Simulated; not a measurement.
Computed results, one entry a study.

**Lattice dynamics of ScBi (model cell, started as zinc blende)**

It takes space group F-43m (No. 216, cubic). The conventional cell has a = 6.639 Å, b = 6.639 Å, c = 6.639 Å, α = 90.00°, β = 90.00°, γ = 90.00°. Nearest to Sc lie 4 Bi at 2.87 Å. Nearest to Bi lie 4 Sc at 2.87 Å. Farther neighbours are not listed.

```xyz
2
Lattice="0.0000 3.3197 3.3197 3.3197 0.0000 3.3197 3.3197 3.3197 0.0000" Properties=species:S:1:pos:R:3 pbc="T T T"
Sc    0.0000    0.0000    0.0000
Bi    1.6598    1.6598    1.6598
```

| Property | Result |
| --- | --- |
| method | DFT PBEsol, scalar-relativistic, plane waves, norm-conserving pseudopotentials |
| program | unnamed code |
| settings of one run | cutoff 1061.24 eV, 8×8×8 k-mesh, 4×4×4 q-mesh, fixed occupations, PAW set nc |
| cost | 4 runs, 9.3 min in all on 4 threads of Arm Neoverse V2, shared host (the runs of this entry) |
| notes | The structure was built from a prototype and need not be the compound’s stable phase. The program’s warnings: phonon interpolation lacks quadrupole term and vibrations at or below zero. The program warns that the interpolation holds no quadrupole term, so branches close to Γ can be off in this crystal. Spin-orbit coupling is left out, which can matter for the heavy elements here. The starting cell was built on a prototype and not taken from a measurement, so the phase need not exist. With the macroscopic field of the longitudinal modes the top of the zone-centre spectrum lies at 219 cm⁻¹, against 189 cm⁻¹ without it. Averaged over orientations, the strongest Raman line at 532 nm and 300 K is at 189 cm⁻¹, among the modes without the field; their longitudinal partners can be Raman active too. The tensors are the static, non-resonant ones, while 532 nm light (2.33 eV) lies above the computed gap. These are harmonic frequencies at zero temperature: anharmonic shifts, linewidths and thermal expansion are left out. |
| space group after relaxation (within 0.01 Å) | F-43m |
| volume per atom | 36.6 Å³ |
| gap on the k-mesh | 1.29 eV |
| highest optical mode at the zone centre (no LO-TO term) | 189 cm⁻¹ |
| top of the zone-centre spectrum with the field | 219 cm⁻¹ |
| lowest optical zone-centre mode | 189 cm⁻¹ |
| mean high-frequency dielectric constant | 10.4 |
| mean static dielectric constant | 14.0 |
| largest Born charge (third of the trace) | 2.64 e |
| lowest mode on the q mesh (acoustic modes at Γ apart) | 10.3 cm⁻¹ |
| highest frequency on the path or at a solved wavevector | 219 cm⁻¹ |
| imaginary modes on the 4×4×4 q mesh | none |

No mode is imaginary at the 8 irreducible wavevectors solved, but between them the interpolated path dips to 7.1i cm⁻¹, so stability is not settled. Without the field, the optical modes at Γ form one degenerate level at 189 cm⁻¹.

[Logs are printed without paths, hosts, clocks, repeated set-up lines and the standing remarks that a program may print on its own settings, such as how far it seeks lower states.]

[Hosts, paths, dates, database ids (printed as entryN), source tags and the programs' standing remarks are cut or masked in the printed files.]
